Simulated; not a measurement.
# Quasiparticle gap of PtSe2/PtSe2 (1T bilayer), part 2 of 2

Wanted: the fundamental gap of PtSe2/PtSe2 (1T bilayer) with a many-body correction, and what it costs.

PBE, then G0W0 on it, plane waves, PAW. Known limits of the many-body steps: not at the basis limit; coarse mesh for a sheet; no spin polarisation; d states lean on the start; no spin-orbit coupling.

So far. Step 3 (Bands along the symmetry lines): The gap is indirect, with the least direct gap 0.19 eV higher.

## 4. One-shot GW

G0W0 replaces the xc potential by the self-energy, built once from these orbitals. Only a window of levels is corrected, while the sums run over the empty bands that the input names. This step takes PAW set soft_1 files.

This step: G0W0 on PBE, plane waves, PAW; PAW set soft_1.

Input file input.yaml:

```yaml
crystal:
  lattice:
    - [3.7100968626, 0.0, 0.0]
    - [-1.8550484313, 3.2130381335, 0.0]
    - [0.0, 0.0, 40.9]
  atoms:
    - { symbol: Pt, position: [0.0, 0.0, 0.4244018196] }
    - { symbol: Se, position: [0.3333333333, 0.6666666667, 0.4566401217] }
    - { symbol: Se, position: [0.6666666667, 0.3333333333, 0.3920649557] }
    - { symbol: Pt, position: [0.6666666667, 0.3333333333, 0.5755981804] }
    - { symbol: Se, position: [0.0, 0.0, 0.6079350443] }
    - { symbol: Se, position: [0.3333333333, 0.6666666667, 0.5433598783] }
  periodic: [true, true, false]
kpoints:
  mp_grid: { grid: [6, 6, 1] }
hamiltonian:
  xc: pbe
  pseudopotentials: { kind: paw, paw: { folder: soft_1 } }
scf:
  occupations: { method: fixed }
  convergence: { dr2_threshold: 1.0e-10 }
gw:
  n_empty_bands: 792
  ecut_chi: 80.0
  qp_bands: [v2, c2]
  qp_kpoints: band_edges
  screening: { model: contour_deformation }
```

Command:

```console
$ dft run input.yaml --threads 3 --pin off --max-ram 92160MiB --backend cuda --events-out ev --progress --plain --runs-dir out --devices 1 --max-vram 13GiB
```

Numbers of over 12 decimals in the logs are rounded to 6 here.

The program printed:

```text
GPUs: using 1 of 1 available (devices: 1).
[...]
GPU FFT provider: cuFFT
GPU libraries: cuBLAS 13.8.2, cuFFT 12.4.0, cuSOLVER 12.3.4
Crystal: 6 atoms, lattice volume = 487.556 Å³
Basis set: ecut = 420 eV, 9557 PW (Γ)
Bands: 60, of which v1, the nominal top of the filled ones, is band 50 counted from 1 (49 counted from 0)
Symmetry: 12 space group operations
[...]
k-points: 7 of 36
[...]
GPU buffer pool allocated for 180000 grid points (all kernels)
[...]
SCF iter   1: F=—  HF=-46929.686669 eV  |F-HF|=—  |Δ(HF+E_count)|=         —  Δρ=4.07e-2  dr2=8.87e0  ethr=3.10e-3  ⟨swp⟩=6.1  Hψ=1546  notcnv=0  defer=51
[...]
SCF iter  14: F=-46928.081269 eV  HF=-46928.081269 eV  |F-HF|=1.75e-10  |Δ(HF+E_count)|=  4.37e-11  Δρ=3.08e-8  dr2=8.11e-12  ethr=1.00e-12  ⟨swp⟩=21.0  Hψ=2305  notcnv=0
SCF 1 converged in 14 iterations: F = -46928.081269 eV  dr2 = 8.11e-12
[...]
the band table was solved once the SCF had ended and its energy, with any forces and stress, was formed, with the checks that follow a solve (2111 applications of the Hamiltonian). They found nothing against the state; the energy, forces and stress were not computed again (output.eigenvalues in the input reference)
[...]
G₀W₀ screening: q 1/7
[... further progress lines ...]
SCF converged after 14 iterations
Free energy (F): -46928.081269 eV
[...]
Internal energy: -46928.081269 eV  (E = F + TS)
E sigma→0 (E₀):  -46928.081269 eV
Fermi energy:    -5.332223 eV
[...]
--- Band table (eV; the first three rows and the last of 7) ---
  k-point 0: bands = [... 46 lower, -5.7245, -5.7245, -5.6521, -5.6521, -2.7714, -2.7714, -2.6577, -2.6577, ... 6 higher]
  k-point 1: bands = [... 46 lower, -5.8764, -5.7880, -5.7205, -5.3322, -4.1345, -3.9058, -3.0935, -2.9769, ... 6 higher]
  k-point 2: bands = [... 46 lower, -6.5457, -6.4917, -6.4702, -6.0691, -4.0879, -3.5743, -3.1565, -3.0185, ... 6 higher]
  k-point 6: bands = [... 46 lower, -6.8705, -6.6561, -6.6561, -6.4393, -4.0798, -3.9105, -3.9105, -3.6649, ... 6 higher]
  ° read free of the cell's end (the report's vacuum.weakly_bound_levels)
--- G₀W₀: contour deformation, 7 samples at zero and on the imaginary axis and 1 off it, 36 q-points, 792 empty bands' worth ---
  eigenvalues of the whole cell's RPA ε∞ on this k-mesh (on a slab, of 1 + 4πα/V) = 1.2456, 5.8776, 5.8776; static W/v taken at q = 0 is 0.339095
  bands read: the sum over 842 bands ends inside a degenerate multiplet in 1 slot, whose members it reads at an even weight; the widest, k=0: bands 842 to 843 (counted from 1) at 1/2 each
  gw.qp_kpoints: band_edges: 6 of 7 stored k-points solved, in 1 pass; an edge of the gap read off the rows below is read off those points alone
    valence top: of the k-points left out ik 3 came nearest to being solved in a further pass, in band 50 (counted from 1, as in the quasiparticle table): it holds the edge there only if its correction is more favourable than any solved in that band by at least 1.575 eV; those differ by 0.029 eV
    conduction bottom: of the k-points left out ik 3 came nearest to being solved in a further pass, in band 51 (counted from 1, as in the quasiparticle table): it holds the edge there only if its correction is more favourable than any solved in that band by at least 0.716 eV; those differ by 0.068 eV
    ik  band        ε_KS         Σx   Σc(E_QP)       V_xc       Z   E_QP_lin       E_QP  E_QP is
     0    49     -5.6521   -17.7007     1.2738   -16.1361  0.7145    -5.9463    -5.9429  root
     0    50     -5.6521   -17.7007     1.2738   -16.1361  0.7145    -5.9463    -5.9429  root
     0    51     -2.7714   -16.9204    -3.0586   -20.4120  0.6842    -2.3256    -2.3384  root
     0    52     -2.7714   -16.9204    -3.0586   -20.4120  0.6842    -2.3256    -2.3384  root
     1    49     -5.7205   -19.4901     1.6938   -17.5047  0.7142    -6.0155    -6.0121  root
     1    50     -5.3322   -18.7223     1.4447   -17.0040  0.7141    -5.6084    -5.6057  root
     1    51     -4.1345   -16.1023    -2.5129   -18.9801  0.7238    -3.7647    -3.7696  root
     1    52     -3.9058   -16.2163    -2.6889   -19.3060  0.7180    -3.4981    -3.5050  root
     2    49     -6.4702   -20.7777     2.4843   -17.9687  0.6885    -6.7996    -6.7948  root
     2    50     -6.0691   -20.7133     2.1813   -18.2413  0.7020    -6.3639    -6.3598  root
     2    51     -4.0879   -16.5180    -2.6521   -19.5530  0.7190    -3.6995    -3.7051  root
     2    52     -3.5743   -16.4327    -2.8692   -19.7018  0.7034    -3.1654    -3.1744  root
     4    49     -5.8964   -20.1840     2.0957   -17.7692  0.7052    -6.2202    -6.2155  root
     4    50     -5.5115   -19.6298     1.6830   -17.6708  0.7133    -5.7903    -5.7874  root
     4    51     -4.0714   -15.5972    -2.7529   -18.7179  0.7206    -3.6985    -3.7037  root
     4    52     -3.9686   -15.3663    -2.8133   -18.5623  0.7174    -3.5799    -3.5860  root
     5    49     -6.4041   -22.6225     2.7937   -19.5175  0.6945    -6.7203    -6.7153  root
     5    50     -6.2098   -22.3270     2.5497   -19.4884  0.7014    -6.5030    -6.4988  root
     5    51     -4.0079   -15.8150    -2.7642   -18.9560  0.7170    -3.6254    -3.6311  root
     5    52     -3.8567   -15.8192    -2.8733   -19.0846  0.7118    -3.4578    -3.4647  root
     6    49     -6.6561   -25.2111     3.4707   -21.4452  0.6862    -6.9561    -6.9513  root
     6    50     -6.4393   -24.9034     3.1694   -21.4719  0.6945    -6.7046    -6.7014  root
     6    51     -4.0798   -16.3367    -2.9059   -19.6632  0.7150    -3.6520    -3.6593  root
     6    52     -3.9105   -15.7819    -2.9969   -19.1786  0.7118    -3.5038    -3.5108  root
```

It took 94 s on 1 × NVIDIA H100 80GB HBM3 (shared by 6 runs) with 3 threads of AMD EPYC 7R13 (Zen 3), shared host; peak memory 3.1 GiB; 2.6 min of CPU time.

Numbers from this step:

```yaml
bands_summed: 842
plane_waves_in_the_screening_matrix: 809
q_points_in_the_mesh: 36
g0w0_gap_on_the_mesh: 1.836 eV
k_of_the_valence_top: 0, 0.1667, 0
k_of_the_conduction_bottom: 0, 0.1667, 0
starting_gap_on_the_mesh: 1.198 eV
z_at_the_valence_top: 0.7141
z_at_the_conduction_bottom: 0.7238
least_direct_g0w0_gap_on_the_computed_points: 1.836 eV
```

The gap on the mesh goes from 1.20 eV to 1.84 eV, a correction of +0.64 eV. Between the two edge states, bare exchange in place of the xc potential would open the gap by 4.60 eV, and correlation takes back 3.96 eV. The start differs from the 0.84 eV found before because this mesh misses an edge.

Limits: finite bands, cutoff and mesh; coarse mesh for a sheet; no spin polarisation; d states lean on the start; no spin-orbit coupling. v1 is the top filled band, c1 the lowest empty one. Levels before and after the correction, in eV, zero at the valence-band top of each column:

```
           conduction bottom  valence top
Kohn-Sham               1.20         0.00
     G0W0               1.84         0.00
```

```
                    level  occupation  energy (eV)
Kohn-Sham  (0 0.167 0) v2           2       -0.388
Kohn-Sham  (0 0.167 0) v1           2        0.000
Kohn-Sham  (0 0.167 0) c1           0        1.198
Kohn-Sham  (0 0.167 0) c2           0        1.426
     G0W0  (0 0.167 0) v2           2       -0.406
     G0W0  (0 0.167 0) v1           2        0.000
     G0W0  (0 0.167 0) c1           0        1.836
     G0W0  (0 0.167 0) c2           0        2.101
```

How the two edges are built up, in eV (the quasiparticle level is the starting level plus Σx plus Σc less Vxc):

```
 run               edge  start      Σx     Σc     Vxc     Z     QP
G0W0        valence top  -5.33  -18.72   1.44  -17.00  0.71  -5.61
G0W0  conduction bottom  -4.13  -16.10  -2.51  -18.98  0.72  -3.77
```

## 5. Spin-orbit coupling

Spin-orbit coupling can split or shift the edges; a non-collinear run measures by how much.

This step: DFT, PBE with spin-orbit coupling, plane waves, PAW; PAW set soft_1.

input.yaml: that of step 4 with these lines changed.

```diff
@@ -15,13 +15,23 @@
   mp_grid: { grid: [6, 6, 1] }
+  band_path:
+    path:
+      - [0.0, 0.0, 0.0]
+      - [0.5, 0.0, 0.0]
+      - [0.3333333333, 0.3333333333, 0.0]
+      - [0.1, 0.1, 0.0]
+      - [0.25, 0.0, 0.0]
+      - [0.2, 0.0, 0.0]
+    npoints: 1
 hamiltonian:
   xc: pbe
-  pseudopotentials: { kind: paw, paw: { folder: soft_1 } }
+  pseudopotentials: { kind: paw_fr, paw: { folder: soft_1 } }
 scf:
-  occupations: { method: fixed }
-  convergence: { dr2_threshold: 1.0e-10 }
-gw:
-  n_empty_bands: 792
-  ecut_chi: 80.0
-  qp_bands: [v2, c2]
-  qp_kpoints: band_edges
-  screening: { model: contour_deformation }
+  occupations: { method: fermi_dirac, width: 0.02 }
+  n_extra_bands: 12
+magnetization:
+  noncollinear: true
+  spin_orbit: true
+output:
+  eigenvalues: true
+  forces: true
+  stress: true
```

The program printed:

```text
[...]
GPUs: using 1 of 1 available (devices: 1).
[...]
non-collinear run that drives no moment, with spin-orbit: no starting moment large enough to seed its density (crystal.atoms[].spin), no starting occupations that ask for one, no magnetisation constraint and no magnetic field, so the semilocal B_xc is pinned to zero
[...]
GPU FFT provider: cuFFT
GPU libraries: cuBLAS 13.8.2, cuFFT 12.4.0, cuSOLVER 12.3.4
Crystal: 6 atoms, lattice volume = 487.556 Å³
Basis set: ecut = 420 eV, 9557 PW (Γ), exchange–correlation on 50×50×576 points (8 copies of the dense FFT grid, shifted against one another)
Bands: 112, of which v1, the nominal top of the filled ones, is band 100 counted from 1 (99 counted from 0)
Symmetry: 12 space group operations + 12 with time reversal
[...]
k-points: 7 of 36
Projection manifold: j_resolved (fully-relativistic pseudo-atomic orbitals)
[...]
GPU buffer pool allocated for 180000 grid points (all kernels)
[...]
SCF iter   1: F=—  HF=-46999.906212 eV  |F-HF|=—  |Δ(HF+E_count)|=         —  Δρ=4.23e-2  dr2=1.01e1  dr2_m=0.00e0 (ungated)  ethr=3.10e-3  |M|=0.00e0 ∫|m|=0.00e0 μB  |m|>n=0.0e0 m-floor=0.0e0 τ_xc=0.0e0  β_m=0.30  ⟨swp⟩=14.9  Hψ=2606  notcnv=0  defer=2
[...]
spin=Noncollinear: Resta preconditioning applied to the charge; magnetization (m_x, m_y, m_z) channels mix plain (no charge-response kernel on spin).
[...]
Absolute magnetization: 0.0000 μB (∫|m|)
  site 0: m = (+0.0000, +0.0000, +0.0000) μB, |m| = 0.0000 μB  (R = 1.04 Å)
  site 1: m = (+0.0000, +0.0000, +0.0000) μB, |m| = 0.0000 μB  (R = 1.04 Å)
  site 2: m = (+0.0000, +0.0000, +0.0000) μB, |m| = 0.0000 μB  (R = 1.04 Å)
  site 3: m = (+0.0000, +0.0000, +0.0000) μB, |m| = 0.0000 μB  (R = 1.04 Å)
  site 4: m = (+0.0000, +0.0000, +0.0000) μB, |m| = 0.0000 μB  (R = 1.04 Å)
  site 5: m = (+0.0000, +0.0000, +0.0000) μB, |m| = 0.0000 μB  (R = 1.04 Å)
Free energy (F): -46998.056330 eV
[...]
Internal energy: -46998.056330 eV  (E = F + TS)
E sigma→0 (E₀):  -46998.056330 eV
Fermi energy:    -4.701533 eV
[...]
--- Forces (eV/Å), atoms counted from 1 ---
  atom   1  Pt    -0.00000000    -0.00000000    -0.06530584
  atom   2  Se     0.00000000    -0.00000000    -0.00223589
  atom   3  Se    -0.00000000     0.00000000    -0.10768150
  atom   4  Pt     0.00000000     0.00000000     0.06530584
  atom   5  Se     0.00000000    -0.00000000     0.10768150
  atom   6  Se    -0.00000000     0.00000000     0.00223589
  max |Σ_I F_I| component: 5.64e-18 eV/Å
--- 2D stress c σ (N/m, compression-positive) ---
        2.930456      -0.000000       0.000000
       -0.000000       2.930456       0.000000
        0.000000       0.000000       0.000000
  P = ½ c Tr σ = 2.9305 N/m
--- Band table (eV; the first three rows and the last of 7) ---
  k-point 0: bands = [... 96 lower, -5.5255, -5.5255, -5.4498, -5.4498, -2.7963, -2.7963, -2.7507, -2.7507, ... 8 higher]
  k-point 1: bands = [... 96 lower, -5.6160, -5.6160, -5.2778, -5.2778, -4.1230, -4.1230, -3.9016, -3.9016, ... 8 higher]
  k-point 2: bands = [... 96 lower, -6.2528, -6.2528, -5.9723, -5.9723, -4.0643, -4.0643, -3.5631, -3.5631, ... 8 higher]
  k-point 6: bands = [... 96 lower, -6.5397, -6.5397, -6.3985, -6.3985, -4.0609, -4.0609, -3.9048, -3.9048, ... 8 higher]
[key lines of the parts left out:]
SCF converged after 11 iterations
Magnetization: |M| = 0.0000 μB,  M = (+0.0000, +0.0000, +0.0000) μB
```

Elapsed: 12 s, on 1 × NVIDIA H100 80GB HBM3 (shared by 6 runs) with 3 threads; peak memory 1.3 GiB; 19 s of CPU time.

Numbers from this step:

```
gap                             : 0.8199 eV
valence top at                  : k = (0.100, 0.100, 0.000)
conduction bottom at            : k = (0.250, 0.000, 0.000)
least direct gap                : 0.9814 eV
cell height                     : 40.9 Å
thickness between outer atoms   : 8.829 Å
ionisation potential (top face) : 5.260 eV
electron affinity (top face)    : 4.440 eV
```

The gap stands −0.02 eV against PBE.

With spin-orbit coupling the PBE gap goes from 0.837 eV to 0.820 eV, a change of −0.017 eV, read at the same corners and edge points and on the mesh. Added to the G0W0 gap, 1.836 eV, it gives 1.819 eV.

## 6. Summary of results

- PBE gap: 0.84 eV, indirect
- G0W0 gap on the mesh: 1.84 eV, from k = (0.000, 0.167, 0.000) to k = (0.000, 0.167, 0.000)
- with the spin-orbit change: 1.82 eV
- GW settings: 6×6×1 mesh, 792 empty bands, screening to 80 eV, PAW set soft_1 files
- known limits: not at the basis limit; coarse mesh for a sheet; no spin polarisation; d states lean on the start

What this shows: The starting gap on the GW mesh lies 0.36 eV above that of the first step, which used other files or more points, so the gap over the zone is lower by roughly that much. G0W0 changes the gap by +0.64 eV, from 1.20 eV to 1.84 eV on the mesh: the valence edge shifts by −0.27 eV and the conduction edge by +0.36 eV on the run's own scale; in a sheet such absolute shifts are far from their band limit. Z is 0.71 and 0.72 at the edges, as usual for well-defined quasiparticles. The GW step took 94 s, about 6.2 times the 15 s of the PBE step. The run is at finite bands, cutoff and mesh; with a second rung (373 bands and 44 eV gave 1.77 eV, 842 bands and 80 eV 1.84 eV), a line in one over the bands estimates the limit at 1.89 eV on this mesh. The mesh in the plane is coarse for a sheet; gap and any exciton binding can still move on denser ones. The runs have no spin polarisation. For a closed low-spin shell that is the natural state; where a d or f shell is open it is a constraint, and the gap is then not the crystal's own. With d states at the gap, one-shot GW leans hard on its start.

[Paths, hosts, dates, memory and timing lines, banners, echoed tables and standing remarks are left out of the program output.]

[Logs are printed without paths, hosts, clocks, repeated set-up lines and the standing remarks that a program may print on its own settings, such as how far it seeks lower states.]

[Runs of the session that timed out or met a known fault of the program may be left out.]

[Cells called generated may have been cut or substituted from an entry of the Crystallography Open Database or the Materials Project.]

[Hosts, paths, dates, database ids (printed as entryN), source tags and the programs' standing remarks are cut or masked in the printed files.]
